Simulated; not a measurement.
Computed results, one entry a study.

```cif
data_hc2cl
_symmetry_space_group_name_H-M 'P 1'
_symmetry_Int_Tables_number 1
_cell_length_a 2.7481
_cell_length_b 2.7481
_cell_length_c 21.3339
_cell_angle_alpha 90.000
_cell_angle_beta 90.000
_cell_angle_gamma 120.000
_cell_volume 139.53
loop_
_atom_site_label
_atom_site_type_symbol
_atom_site_fract_x
_atom_site_fract_y
_atom_site_fract_z
_atom_site_occupancy
Cl1 Cl 0.66667 0.33333 0.42186 1
C2 C 0.66667 0.33333 0.50439 1
C3 C 0.33333 0.66667 0.52635 1
H4 H 0.33333 0.66667 0.57814 1
_calc_subject 'H-CC-Cl chair monolayer in a perpendicular field'
_calc_method 'plane-wave DFT, PBE-D3(BJ), built-in PAW (and 1 further level or step)'
_calc_program 'unnamed code'
_calc_settings_of_one_run 'cutoff 420 eV, 24×24×1 k-mesh, smearing width 0.02585 eV, 1 layers, stack H-CC-Cl chair monolayer'
_calc_cost '4 runs, 88 s in all on 2 threads of Arm Neoverse V2, shared host (the runs of this entry)'
_calc_notes 'The program’s warnings: xc potential rough in thin density. Semilocal functionals give gaps that are too small, and excitons are not included.'
_calc_gap_without_field '0.422 eV'
_calc_ionisation_energy_upper_face '1.36 eV'
_calc_electron_affinity_upper_face '0.941 eV'
_calc_step_between_the_vacuum_levels '-2.07 eV'
_calc_equivalent_conductor_thickness_atoms_held '4.51 Å'
```

```cif
data_sih2c
_symmetry_space_group_name_H-M 'P 1'
_symmetry_Int_Tables_number 1
_cell_length_a 3.1102
_cell_length_b 3.1102
_cell_length_c 21.1788
_cell_angle_alpha 90.000
_cell_angle_beta 90.000
_cell_angle_gamma 120.000
_cell_volume 177.42
loop_
_atom_site_label
_atom_site_type_symbol
_atom_site_fract_x
_atom_site_fract_y
_atom_site_fract_z
_atom_site_occupancy
H1 H 0.66667 0.33333 0.42495 1
C2 C 0.66667 0.33333 0.47719 1
Si3 Si 0.33333 0.66667 0.50444 1
H4 H 0.33333 0.66667 0.57505 1
_calc_subject 'H-SiC-H chair monolayer in a perpendicular field'
_calc_method 'plane-wave DFT, PBE-D3(BJ), built-in PAW (and 1 further level or step)'
_calc_program 'unnamed code'
_calc_settings_of_one_run 'cutoff 420 eV, 18×18×1 k-mesh, smearing width 0.02585 eV, 1 layers, stack H-SiC-H chair monolayer'
_calc_cost '4 runs, 33 s in all on 2 threads of Arm Neoverse V2, shared host (the runs of this entry)'
_calc_notes 'The program’s warnings: xc potential rough in thin density. Semilocal functionals give gaps that are too small, and excitons are not included.'
_calc_gap_without_field '3.74 eV'
_calc_ionisation_energy_upper_face '6.24 eV'
_calc_electron_affinity_upper_face '2.49 eV'
_calc_step_between_the_vacuum_levels '1.76 eV'
_calc_equivalent_conductor_thickness_atoms_held '3.41 Å'
```

[Logs are printed without paths, hosts, clocks, repeated set-up lines and the standing remarks that a program may print on its own settings, such as how far it seeks lower states.]

[Hosts, paths, dates, database ids (printed as entryN), source tags and the programs' standing remarks are cut or masked in the printed files.]

[Maps of the electrostatic potential energy from the program leave out the sawtooth potential of an applied field or a dipole correction, so their vacuum need not be flat; planar profiles and work functions include it.]
